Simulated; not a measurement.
# Thickness series of a TaC/AlN/ZrN junction

How fast does the current through TaC/AlN/ZrN fall with each added layer? The lower electrode is TaC rock salt(111), the upper one ZrN rock salt(111); the barrier is AlN wurtzite(0001) (whole bilayers). In the first transport cell, after relaxation, the nearest pair of electrode and barrier is C–N at 3.13 Å, at a slant, too long for a bond, at the lower face and N–Al at 1.92 Å, along the normal, at the upper one. A gap without bonds adds to the barrier. All share a net of side 3.149 Å, which strains the lower electrode by -0.6 %, the upper one by -3.2 % and the barrier by +0.6 %, against typed lattice constants near PBE's. The first steps treat the bulk electrodes alone.

Method: PBE DFT, plane waves, PAW files, in the first sound run; inputs show where later runs differ.

**1. Starting point**

Symmetry: R-3m, No. 166, trigonal system. The conventional cell has a = 3.149 Å, b = 3.149 Å, c = 7.792 Å, α = 90.00°, β = 90.00°, γ = 120.00°. Nearest to Ta lie 6 C at 2.23 Å. Nearest to C lie 6 Ta at 2.23 Å. Farther neighbours are not listed.

**2. Layer spacing of the electrode, electrode TaC rock salt(111)**

The electrode is held to the junction's net and relaxed along the normal; its spacing is used for the ideal lead layers.

input.yaml reads:

```yaml
crystal:
  lattice:
    - [3.149, 0.0, 0.0]
    - [-1.5745, 2.7271139965, 0.0]
    - [0.0, 0.0, 7.7918887104]
  atoms:
    - { symbol: Ta, position: [0.0, 0.0, 0.0] }
    - { symbol: C, position: [0.3333333333, 0.6666666667, 0.1666666667] }
    - { symbol: Ta, position: [0.6666666667, 0.3333333333, 0.3333333333] }
    - { symbol: C, position: [0.0, 0.0, 0.5] }
    - { symbol: Ta, position: [0.3333333333, 0.6666666667, 0.6666666667] }
    - { symbol: C, position: [0.6666666667, 0.3333333333, 0.8333333333] }
kpoints:
  mp_grid: { grid: [12, 12, 4] }
scf:
  occupations: { method: fermi_dirac, width: 0.1 }
  max_iter: 150
hamiltonian:
  xc: pbe
relax:
  f_tol: 0.01
  max_steps: 40
  cell: { fix: [a, b, angles] }
```

Command:

```console
$ dft run input.yaml --threads 4 --pin off --max-ram 10240MiB --backend cpu --events-out ev --progress --plain --runs-dir out
```

Numbers of over 12 decimals in the logs are rounded to 6 here.

Log:

```text
Engine: dft, aarch64-unknown-linux-gnu
Pseudopotentials: kind: paw
Pseudopotential: Ta, paw, valence charge 13, recommended cutoff 420 eV (normal), Ta.paw
Pseudopotential: C, paw, valence charge 4, recommended cutoff 420 eV (normal), C.paw
Functional definition: PBE
  parameter kappa = 0.804
  parameter beta = 0.066725
  exchange = pbe_x(kappa = kappa, mu = beta*pi^2/3)
  correlation = pbe_c(beta = beta)
Crystal: 6 atoms, lattice volume = 66.914 Å³
Basis set: ecut = 420 eV, 1275 PW (Γ), exchange–correlation on 48×48×108 points (8 copies of the dense FFT grid, shifted against one another)
Bands: 32, of which v1, the nominal top of the filled ones, is band 26 counted from 1 (25 counted from 0)
Symmetry: 36 space group operations
Space group: R-3m (ITA 166), of the structure as read, at distance tolerance 4.1e-5 Å
k-points: 69 of 576
Non-local potential: Ta, projectors of the file, l = 0: 3, l = 1: 2, l = 2: 2, l = 3: 1
Non-local potential: C, projectors of the file, l = 0: 2, l = 1: 2, l = 2: 1
PAW form: soft (Blöchl's): semilocal exchange-correlation on the pseudo side does not see the compensation charge
PAW one-centre angular grid: Ta, 590 points (default); XC on 64 Gauss nodes
PAW one-centre angular grid: C, 110 points (default); XC on 64 Gauss nodes
Initial density: superposition of atomic densities (neutral atoms: chi_scale 0, normalization atom), corrected by the library's trained network
Initial wavefunctions: pseudopotential atomic-orbital guess
Functional: x = pbe(κ = 0.804, μ = 0.219515), c = pbe(β = 0.066725)
SCF iter   1: F=—  HF=-30553.186533 eV  |F-HF|=—  |Δ(HF+E_count)|=         —  Δρ=1.94e-3  dr2=1.94e-3  ethr=1.77e-3  ⟨swp⟩=5.3  Hψ=9018  notcnv=0
preconditioner: auto → Kerker (q_TF=auto, 2.608 Å⁻¹)  [metal: Δε(μ)=0.031 eV  Ē_g=8.357 eV  σ=0.100 eV  W_gap=0.08  n_scr=24 (ndim 8)  ℏωp=23.6 eV  f_vac=0.000  D(μ)=1.74/eV (n_scr^D=4)]
SCF iter   2: F=—  HF=-30553.186130 eV  |F-HF|=—  |Δ(HF+E_count)|=   4.03e-4  Δρ=1.02e-3  dr2=3.44e-4  ethr=3.80e-6  ⟨swp⟩=2.0  Hψ=4468  notcnv=0
SCF iter   3: F=—  HF=-30553.186374 eV  |F-HF|=—  |Δ(HF+E_count)|=   2.44e-4  Δρ=3.00e-4  dr2=2.80e-5  ethr=6.75e-7  ⟨swp⟩=2.0  Hψ=3084  notcnv=0
SCF iter   4: F=—  HF=-30553.186435 eV  |F-HF|=—  |Δ(HF+E_count)|=   6.09e-5  Δρ=5.66e-5  dr2=2.09e-6  ethr=5.50e-8  ⟨swp⟩=2.0  Hψ=2933  notcnv=0
iter 5 did not close the SCF: its close was put off for the readings that it lacked (scf_convergence_deferred on its scf_iter line)
SCF iter   5: F=-30553.186435 eV  HF=-30553.186435 eV  |F-HF|=2.28e-8  |Δ(HF+E_count)|=   9.05e-8  Δρ=1.55e-5  dr2=9.30e-8  ethr=4.10e-9  ⟨swp⟩=2.0  Hψ=3108  notcnv=0
SCF iter   6: F=-30553.186435 eV  HF=-30553.186435 eV  |F-HF|=2.17e-9  |Δ(HF+E_count)|=   8.28e-9  Δρ=3.32e-6  dr2=4.61e-9  ethr=1.82e-10  ⟨swp⟩=2.5  Hψ=6989  notcnv=0
SCF 1 converged in 6 iterations: F = -30553.186435 eV  dr2 = 4.61e-9
  greatest PAW one-centre occupation: 0.999 electrons in one spin orbital (limit 2), on the Ta atom at site 4 (counted from 0), in its partial waves of l = 0
relax step   1: F+E_penalty+E_count = -30553.18643469 eV  Δ(F+E_penalty+E_count) = +0.000e0 eV  max|allowed force component| = 8.265e-27 eV/Å  Δτ_max = 0.0000 Å  P = +1.637 GPa  Ω = 66.914 Å³  fix = [a, b, alpha, beta, gamma]  reactions: a +2.919, b +2.919 GPa  (6 SCF iters, dr2 threshold 1.00e-7 eV, accepted)
Crystal: 6 atoms, lattice volume = 66.691 Å³
Basis set: ecut = 420 eV, 1273 PW (Γ), exchange–correlation on 48×48×108 points (8 copies of the dense FFT grid, shifted against one another)
Initial density: handed on by an earlier stage of this run
Initial wavefunctions: those handed on with the density
iter 1 solved again at ethr=7.73e-7 eV; its pass at ethr=3.10e-3 eV (dr2=3.94e-4 eV) is discarded
SCF iter   1: F=—  HF=-30553.186841 eV  |F-HF|=—  |Δ(HF+E_count)|=         —  Δρ=6.96e-4  dr2=3.74e-4  ethr=7.73e-7  ⟨swp⟩=2.5  Hψ=11092  notcnv=0
preconditioner: auto → Kerker (q_TF=auto, 2.609 Å⁻¹)  [metal: Δε(μ)=0.020 eV  Ē_g=8.374 eV  σ=0.100 eV  W_gap=0.05  n_scr=24 (ndim 8)  ℏωp=23.6 eV  f_vac=0.000  D(μ)=1.72/eV (n_scr^D=4)]
SCF iter   2: F=—  HF=-30553.186802 eV  |F-HF|=—  |Δ(HF+E_count)|=   3.90e-5  Δρ=2.11e-4  dr2=2.87e-5  ethr=7.34e-7  ⟨swp⟩=2.0  Hψ=3085  notcnv=0
SCF iter   3: F=—  HF=-30553.186795 eV  |F-HF|=—  |Δ(HF+E_count)|=   6.40e-6  Δρ=7.42e-5  dr2=3.17e-6  ethr=5.62e-8  ⟨swp⟩=2.0  Hψ=3082  notcnv=0
SCF iter   4: F=-30553.186794 eV  HF=-30553.186794 eV  |F-HF|=3.09e-9  |Δ(HF+E_count)|=   8.01e-7  Δρ=1.02e-5  dr2=5.23e-8  ethr=1.18e-9  ⟨swp⟩=4.9  Hψ=7889  notcnv=0
SCF 2 converged in 4 iterations: F = -30553.186794 eV  dr2 = 5.23e-8
relax step   2: F+E_penalty+E_count = -30553.18679433 eV  Δ(F+E_penalty+E_count) = -3.596e-4 eV  max|allowed force component| = 7.610e-27 eV/Å  Δτ_max = 0.0000 Å  P = +2.753 GPa  Ω = 66.691 Å³  energy of the carried Pulay correction = +4.179e-4 eV  fix = [a, b, alpha, beta, gamma]  (4 SCF iters, dr2 threshold 6.00e-7 eV, rejected (line search))
Crystal: 6 atoms, lattice volume = 66.808 Å³
iter 1 solved again at ethr=2.12e-7 eV; its pass at ethr=3.10e-3 eV (dr2=1.08e-4 eV) is discarded
SCF iter   1: F=—  HF=-30553.186922 eV  |F-HF|=—  |Δ(HF+E_count)|=         —  Δρ=3.66e-4  dr2=1.03e-4  ethr=2.12e-7  ⟨swp⟩=2.5  Hψ=11069  notcnv=0
preconditioner: auto → Kerker (q_TF=auto, 2.608 Å⁻¹)  [metal: Δε(μ)=0.017 eV  Ē_g=8.358 eV  σ=0.100 eV  W_gap=0.04  n_scr=24 (ndim 8)  ℏωp=23.6 eV  f_vac=0.000  D(μ)=1.73/eV (n_scr^D=4)]
SCF iter   2: F=—  HF=-30553.186898 eV  |F-HF|=—  |Δ(HF+E_count)|=   2.40e-5  Δρ=1.09e-4  dr2=7.43e-6  ethr=2.02e-7  ⟨swp⟩=2.0  Hψ=3087  notcnv=0
SCF iter   3: F=—  HF=-30553.186941 eV  |F-HF|=—  |Δ(HF+E_count)|=   4.28e-5  Δρ=3.73e-5  dr2=7.65e-7  ethr=1.46e-8  ⟨swp⟩=2.0  Hψ=3088  notcnv=0
SCF iter   4: F=—  HF=-30553.186943 eV  |F-HF|=—  |Δ(HF+E_count)|=   2.02e-6  Δρ=5.02e-6  dr2=1.27e-8  ethr=1.50e-9  ⟨swp⟩=3.0  Hψ=4148  notcnv=0
SCF iter   5: F=—  HF=-30553.186943 eV  |F-HF|=—  |Δ(HF+E_count)|=  3.46e-10  Δρ=9.42e-7  dr2=4.83e-10  ethr=2.50e-11  ⟨swp⟩=2.6  Hψ=3159  notcnv=0
SCF iter   6: F=-30553.186943 eV  HF=-30553.186943 eV  |F-HF|=0.00e0  |Δ(HF+E_count)|=  2.55e-11  Δρ=1.88e-7  dr2=1.84e-11  ethr=1.00e-12  ⟨swp⟩=5.0  Hψ=7436  notcnv=0
SCF 3 converged in 6 iterations: F = -30553.186943 eV  dr2 = 1.84e-11
relax step   3: F+E_penalty+E_count = -30553.18694329 eV  Δ(F+E_penalty+E_count) = -5.086e-4 eV  max|allowed force component| = 2.120e-28 eV/Å  Δτ_max = 0.0000 Å  P = +2.167 GPa  Ω = 66.808 Å³  energy of the carried Pulay correction = +1.992e-4 eV  fix = [a, b, alpha, beta, gamma]  reactions: a +3.252, b +3.252 GPa  (6 SCF iters, accepted)
Initial wavefunctions: pseudopotential atomic-orbital guess (no wavefunctions were taken with the density)
iter 1 solved again at ethr=3.21e-8 eV; its pass at ethr=3.10e-3 eV (dr2=1.64e-5 eV) is discarded
SCF iter   1: F=—  HF=-30553.186713 eV  |F-HF|=—  |Δ(HF+E_count)|=         —  Δρ=7.57e-6  dr2=5.28e-9  ethr=3.21e-8  ⟨swp⟩=3.5  Hψ=15361  notcnv=0
preconditioner: auto → Kerker (q_TF=auto, 2.608 Å⁻¹)  [metal: Δε(μ)=0.017 eV  Ē_g=8.359 eV  σ=0.100 eV  W_gap=0.04  n_scr=24 (ndim 8)  ℏωp=23.6 eV  f_vac=0.000  D(μ)=1.73/eV (n_scr^D=4)]
SCF iter   2: F=—  HF=-30553.186761 eV  |F-HF|=—  |Δ(HF+E_count)|=   4.81e-5  Δρ=4.12e-6  dr2=1.35e-9  ethr=1.04e-11  ⟨swp⟩=3.0  Hψ=4514  notcnv=0
SCF iter   3: F=-30553.186761 eV  HF=-30553.186761 eV  |F-HF|=5.82e-11  |Δ(HF+E_count)|=   4.35e-9  Δρ=3.83e-7  dr2=2.21e-11  ethr=1.00e-12  ⟨swp⟩=3.0  Hψ=9037  notcnv=0
SCF 4 converged in 3 iterations: F = -30553.186761 eV  dr2 = 2.21e-11
relax step   4: F+E_penalty+E_count = -30553.18676134 eV  Δ(F+E_penalty+E_count) = +1.820e-4 eV  max|allowed force component| = 1.420e-27 eV/Å  Δτ_max = 0.0000 Å  P = +2.164 GPa  Ω = 66.808 Å³  fix = [a, b, alpha, beta, gamma]  reactions: a +3.251, b +3.251 GPa  stress off target by 1.08e-2 GPa on what of the cell is left free  SCF on the basis re-selected at this cell (its energy is not comparable with the rows above)  (3 SCF iters)
basis re-selected at this cell: Δ(F+E_penalty+E_count) = +1.820e-4 eV, ΔP = -0.003 GPa vs the last step (what re-selecting the basis moved, of the pressure what is left beyond the Pulay correction that the steps carried, after the strain that the cell walked since its last selection, with what the two solves' SCF thresholds leave and, on support functions, any second-order correction that the steps lacked; it is no m [...]
SCF converged after 3 iterations
Free energy (F): -30553.186761 eV
Harris-Foulkes:  -30553.186761 eV  (|F-HF|=5.82e-11)
Internal energy: -30553.128758 eV  (E = F + TS)
E sigma→0 (E₀):  -30553.157760 eV
Entropy (-TS):   -0.058003 eV (-9.667 meV/atom)
Fermi energy:    19.865932 eV
--- Per-component energies (eV) ---
  E_band       = -200.320968
  E_kinetic    = 1370.038021
  E_local      = -1671.198913  (includes V_loc(G=0)·N_el)
  E_nonlocal   = 122.717763
  E_hartree    = 567.448078
  E_xc         = -804.135657
  E_vxc        = -797.013445  (∫ρ·V_xc dr)
  E_paw        = -25487.659466  (= ΣΔE_a)
  E_vpaw       = -359.760922  (= ΣTr[D̂ρ^β])
  E_aug_tail   = 0.000486  (compensation charges beyond the density's cutoff)
  E_ewald      = -4650.339070
  E_smearing   = -0.058003  (= −TS)
  E_closure    = 0.000000  (closes the sum)
  Σ components = -30553.186761   (vs F -30553.186761, Δ=0.00e0)
--- Forces (eV/Å), atoms counted from 1 ---
  atom   1  Ta    -0.00000000     0.00000000     0.00000000
  atom   2  C      0.00000000     0.00000000     0.00000000
  atom   3  Ta     0.00000000    -0.00000000    -0.00000000
  atom   4  C      0.00000000     0.00000000     0.00000000
  atom   5  Ta     0.00000000     0.00000000     0.00000000
  atom   6  C      0.00000000     0.00000000    -0.00000000
  max |Σ_I F_I| component: 9.06e-28 eV/Å
--- Stress (GPa, compression-positive) ---
        3.250844       0.000000       0.000000
       -0.000000       3.250844      -0.000000
        0.000000      -0.000000      -0.010779
  P = ⅓ Tr σ = 2.1636 GPa (21.636 kbar)
--- Relaxed structure (3 steps of the walk, 2 accepted, 1 SCFs on fresh bases) ---
  F+E_penalty+E_count = -30553.18676134 eV   max|allowed force component| = 1.420e-27 eV/Å   (the final SCF, on the basis selected at the relaxed cell)
  cell:  # Å, volume = 66.8077 Å³
    - [3.149000, 0, 0]
    - [-1.574500, 2.727114, 0]
    - [0, 0, 7.779485]
  atoms:
    - { symbol: Ta, position: [0, 0, 0] }
    - { symbol: C, position: [0.333333, 0.666667, 0.166667] }
    - { symbol: Ta, position: [0.666667, 0.333333, 0.333333] }
    - { symbol: C, position: [0, 0, 0.5] }
    - { symbol: Ta, position: [0.333333, 0.666667, 0.666667] }
    - { symbol: C, position: [0.666667, 0.333333, 0.833333] }
```

Run time: 7.2 s. Hardware: 4 threads of Arm Neoverse V1, shared host; peak memory 0.45 GiB.

The steps of the relaxation:

```
step  energy less that of the first step (eV)  largest force component (eV/Å)  pressure (GPa)  volume (Å³)
   1                                   0.0000                          0.0000            1.64        66.91
   2                                  -0.0004                          0.0000            2.75        66.69
   3                                  -0.0005                          0.0000            2.17        66.81
  4*                                  -0.0003                          0.0000            2.16        66.81
```

Relaxation steps marked * repeat the geometry before them on a plane-wave basis chosen anew for their cell, so energy and pressure can jump there. Relaxation step 2 was tried and not accepted.

The run keeps the 36 symmetry operations that it works with, so distortions that break them were not tested.

```
conventional cell, symmetrised  before  after  change
                         a (Å)   3.149  3.149  -0.0 %
                         b (Å)   3.149  3.149  -0.0 %
                         c (Å)   7.792  7.779  -0.2 %
              volume (Å³/atom)   11.15  11.13  -0.2 %
```

Final coordinates:

```xyz
6
Lattice="3.1490 0.0000 0.0000 -1.5745 2.7271 0.0000 0.0000 0.0000 7.7795" Properties=species:S:1:pos:R:3 pbc="T T T"
Ta    0.0000    0.0000    0.0000
C     0.0000    1.8181    1.2966
Ta    1.5745    0.9090    2.5932
C     0.0000    0.0000    3.8897
Ta    0.0000    1.8181    5.1863
C     1.5745    0.9090    6.4829
```

This step gave:

| Quantity | Value |
| --- | --- |
| free energy | -30553.1868 eV |
| Fermi energy | 19.87 eV |
| pressure | 2.164 GPa |

The cell shrank by 0.2 % in volume.

[end of part 1 of 6]

[Logs are printed without paths, hosts, clocks, repeated set-up lines and the standing remarks that a program may print on its own settings, such as how far it seeks lower states.]

[Hosts, paths, dates, database ids (printed as entryN), source tags and the programs' standing remarks are cut or masked in the printed files.]
